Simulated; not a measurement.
# Isotope shifts of the P–H stretching mode at a hydrogenated gallium vacancy in GaP

Hydrogen bound at a vacancy in a semiconductor often shows itself by a sharp infrared line far above the lattice modes. Replacing hydrogen by deuterium tests the assignment, because a line that belongs to hydrogen must move by a predictable amount. The case here is a gallium vacancy in zincblende GaP that holds one H atom, in charge state −2. The H atom is bound to one of the four P atoms around the vacancy.

Three simple rules give the new position of the line. The quantity they aim at is the top eigenvalue of the harmonic dynamical matrix, with the force constants kept and only the mass of the H atom changed. The positive muon, which behaves chemically as a very light hydrogen isotope, gives a harder test.

| quantity | symbol | value | unit | origin |
| --- | --- | --- | --- | --- |
| local mode | ν~_1 | 2324 | cm⁻¹ | computed [1] |
| highest mode of the host | ν~_max | 379.1 | cm⁻¹ | computed [1] |
| share of the squared mass-weighted amplitude on the H atom (recorded to two figures) | p | 0.97 | – | computed [1] |
| its mass in the calculation | m_1 | 1.0080 | u | tabulated atomic mass |
| mass of the new isotope | m_2 | 2.0141 | u | tabulated isotope mass |
| mass of its nearest neighbour, P | M | 30.97 | u | tabulated atomic mass |
| distance to that neighbour | d | 1.421 | Å | computed [1] |
| a further mass (positive muon) | m_3 | 0.1134 | u | tabulated mass |

[1] Computed: unnamed code, plane-wave PAW DFT, PBE; finite-displacement force constants among the atoms nearest to a defect, the others at rest.

Constants: 0.12398 meV per cm⁻¹.

The computed mode lies in the mid-infrared, at a wavelength of

λ = 10⁴/ν̃₁ = 10⁴/2324 = 4.30 µm,

where 10⁴ converts cm to µm.

## What a change of mass does

In the Born–Oppenheimer approximation the electrons set the force constants Φ, and nuclear masses don't enter them. The harmonic modes follow from

Σⱼ Dᵢⱼ eⱼ = ω² eᵢ, with Dᵢⱼ = Φᵢⱼ/√(mᵢmⱼ),

where e is the normalised, mass-weighted displacement. The three rules differ in how they treat the atoms around the hydrogen.

**Rigid cage.** If only the H atom moves, ω² = k/m and ν̃ ∝ m^(−1/2).

**Diatomic.** If the H atom and its P neighbour vibrate against each other as a free pair, ω² = k/μ with μ = mM/(m + M). The momenta cancel, so the H atom carries the share M/(m + M) of the squared mass-weighted amplitude.

**Share rule.** Differentiating ω² = Σ eᵢDᵢⱼeⱼ with respect to the mass m of the H atom gives, to first order,

d ln ν̃/d ln m = −p/2,

where p is the share of that atom. This slope is exact at the starting mass. Holding p constant over the whole change is the approximation, and it gives ν̃ ∝ m^(−p/2).

## Deuterium

The rigid cage gives

ν̃₂⁽⁰⁾ = ν̃₁ √(m₁/m₂) = 2324 × √(1.0080/2.0141) = 1644 cm⁻¹.

Since p cannot exceed 1, the true slope is never steeper than this rule assumes, and the value is a lower bound for a heavier isotope.

The diatomic rule gives

ν̃₂⁽¹⁾ = ν̃₁ √[m₁(m₂ + M)/(m₂(m₁ + M))]

= 2324 × √[1.0080 × 32.98/(2.0141 × 31.98)]

= 2324 × √(33.25/64.41) = 1670 cm⁻¹.

It implies a share on the H atom of

p_d = M/(m₁ + M) = 30.97/31.98 = 0.968.

The share found in the full mode, 0.97, agrees with this to the figures recorded. The P–H pair therefore describes the mode well.

The share rule gives

ν̃₂⁽ᵖ⁾ = ν̃₁ (m₁/m₂)^(p/2) = 2324 × (1.0080/2.0141)^(0.97/2) = 1661 cm⁻¹.

This should be too low. As the light atom becomes heavier, M/(m + M) falls and the frequency drops more slowly than a constant p allows.

With the share-rule value, the zero-point energy of the mode changes by

ΔE₀ = ½ hc (ν̃₂⁽ᵖ⁾ − ν̃₁) = ½ × 0.12398 × (1661 − 2324) = −41.1 meV.

The diatomic value would make the drop smaller by about half a meV. The H atom's bending modes also change with its mass and are not included in this figure.

## The muon

The diatomic rule gives

ν̃₃⁽¹⁾ = ν̃₁ √[m₁(m₃ + M)/(m₃(m₁ + M))]

= 2324 × √[1.0080 × 31.08/(0.1134 × 31.98)]

= 2324 × √(31.33/3.626) = 6831 cm⁻¹.

The share rule gives

ν̃₃⁽ᵖ⁾ = ν̃₁ (m₁/m₃)^(p/2) = 2324 × (1.0080/0.1134)^(0.97/2) = 6705 cm⁻¹.

Again the share rule should be low: p rises towards 1 as the mass falls, so the frequency climbs faster than the rule allows. The rounding of p alone is worth about 40 cm⁻¹ here, against about 3 cm⁻¹ for deuterium.

## How far the diatomic rule can be off

The P atom is not free, since it is also bound to three Ga atoms. If those stay at rest and hold it with a force constant K, its equation of motion is that of a free atom of mass M − K/ω². The frequency √(K/M) should not exceed the top of the host spectrum by much, if at all. The effective mass of P is then reduced by at most about 3% for hydrogen and 5% for deuterium. This would raise the deuterium line by about 2 cm⁻¹ and lower the muon line by about 3 cm⁻¹.

The other three P atoms around the vacancy may also act directly on the H atom. If a few per cent of its restoring force came from them, the deuterium line would move by a couple of cm⁻¹ and the muon line by up to about 10 cm⁻¹. These estimates set the error bars below.

The error of PBE in the bond stiffness does not enter, because both masses use the same force constants. A measured line would differ further through anharmonicity, which lowers the H stretch more than the D stretch. For the muon, whose zero-point motion is very wide, the harmonic frequency is a test of the mass rules and not a forecast of a spectrum.

## Committed values

For deuterium, the dynamical matrix is expected to give **1670 ± 5 cm⁻¹**. Against it, the rules should stand as follows:

- rigid cage, 1644 cm⁻¹: too low by 26 ± 5 cm⁻¹
- diatomic, 1670 cm⁻¹: correct within ± 5 cm⁻¹
- share rule, 1661 cm⁻¹: too low by 9 ± 5 cm⁻¹

For the muon, it is expected to give **6831 ± 20 cm⁻¹**:

- diatomic, 6831 cm⁻¹: correct within ± 20 cm⁻¹
- share rule, 6705 cm⁻¹: too low by about 130 ± 20 cm⁻¹

## Against the full dynamical matrix

| quantity | model | reference value | unit | model less reference |
| --- | --- | --- | --- | --- |
| rigid cage against the dynamical matrix with the new mass | 1644 | 1669 (a) | cm⁻¹ | −25 (−1.5 %) |
| diatomic against the dynamical matrix with the new mass | 1670 | 1669 (a) | cm⁻¹ | +1.0 (+0.1 %) |
| share rule against the dynamical matrix with the new mass | 1661 | 1669 (a) | cm⁻¹ | −8.0 (−0.5 %) |
| diatomic, further mass | 6831 | 6834 (a) | cm⁻¹ | −3.0 (−0.0 %) |
| share rule, further mass | 6705 | 6834 (a) | cm⁻¹ | −130 (−1.9 %) |

(a) Full calculation, as in [1].

Both error bars held, as did the predicted misses of the rigid-cage and share rules. The diatomic values agree with the dynamical matrix to about 1 cm⁻¹ for deuterium and 3 cm⁻¹ for the muon. This matrix lets only the H atom and the four P atoms around the vacancy move, so the comparison does not test the effect of moving Ga atoms. Nor can such a matrix supply the host's highest mode, 379.1 cm⁻¹. That value needs force constants of the perfect crystal, and note [1] does not describe how they were obtained. It served here only to limit the binding of the P atom and to show that the stretch lies far above the lattice modes.

The bars were too wide, above all the 20 cm⁻¹ for the muon. They allowed for two effects without noting that these probably oppose each other. Binding of the P atom to the lattice raises the deuterium line and lowers the muon line. A restoring force on the H atom from the other three P atoms would do the reverse, since it moves the mode towards the rigid cage. The dynamical matrix puts the muon line slightly above the diatomic value. That is the direction expected when forces on the H atom from atoms other than its partner slightly outweigh the binding of the P atom.

The zero-point change of −41.1 meV was worked from the share-rule wavenumber, although the text had already argued that this was too low. The drop is therefore overstated by about half a meV.

The rigid cage fails because it leaves out the recoil of the P atom. The share rule fails mainly because p changes with the mass. Rounding of p cannot be behind both misses: a smaller p raises the deuterium value but lowers the muon value, and both values are too low. The table gives p to two figures, but the calculation also lists it more closely, and it lies slightly below 0.97. Rounding therefore explains only a small part of the deuterium miss and none of the muon miss, which the closer value would make a little larger. The 3 and 40 cm⁻¹ allowed for rounding before the comparison were too generous. The diatomic rule lets the share change, and succeeds here because the mode is a stretch of one short bond, far above the host's spectrum. It would not serve for the bending modes, or for a hydrogen atom shared between two neighbours.

## Use in an experiment

After deuteration, the new line is best sought at the measured hydrogen line divided by the computed ratio, 2324/1669, which is about 1.4. Much of the functional's error in the bond stiffness then cancels.

Anharmonicity does not cancel fully. If it lowers the hydrogen line by roughly 100 cm⁻¹ and the deuterium line by half as much, the deuterium line will lie some 20 cm⁻¹ above the scaled position. A search window of 50 cm⁻¹ to either side covers this. Showing that the line belongs to hydrogen can bear such an error easily, because the isotope shift is roughly 650 cm⁻¹.

Identifying the neighbour from the ratio cannot. Any neighbour heavier than P would put the deuterium line between the diatomic and rigid-cage values, which are only 26 cm⁻¹ apart, and the anharmonic shift is nearly as large.

Measured cost of this study's runs, whether or not they are used above (cutoff 420 eV), on shared hosts:

| run | level | formula | atoms | charge | k-mesh | hardware | wall time |
| --- | --- | --- | --- | --- | --- | --- | --- |
| cell relaxation | PBE | GaP | 2 | 0 | 9×9×9 | 4 threads of Arm Neoverse V2 | 2.1 s |
| DFPT phonons | PBE | GaP | 2 | 0 | 8×8×8 | 4 threads of Arm Neoverse V2 | 13 s |
| SCF | PBE | GaP | 2 | 0 | 9×9×9 | 4 threads of Arm Neoverse V2 | 0.51 s |
| SCF | PBE | GaP | 64 | 0 | 1×1×1 | 4 threads of Arm Neoverse V2 | 8.6 s |
| relaxation of atoms | PBE | Ga31P32H | 64 | -2 | 1×1×1 | 4 threads of Arm Neoverse V1 | 65 s |
| relaxation of atoms | PBE | Ga31P32H | 64 | 0 | 1×1×1 | 4 threads of Arm Neoverse V1 | 2 min |
| relaxation of atoms | PBE, spin-polarised | Ga31P32H | 64 | 0 | 1×1×1 | 4 threads of Arm Neoverse V1 | 2.5 min |
| phonons of some atoms, from a saved state | PBE | Ga31P32H | 64 | -2 | 1×1×1 | 4 threads of Arm Neoverse V1 | 6.5 min |

Each time is that of one step. Some steps read the files of earlier runs, which need not all be listed here.
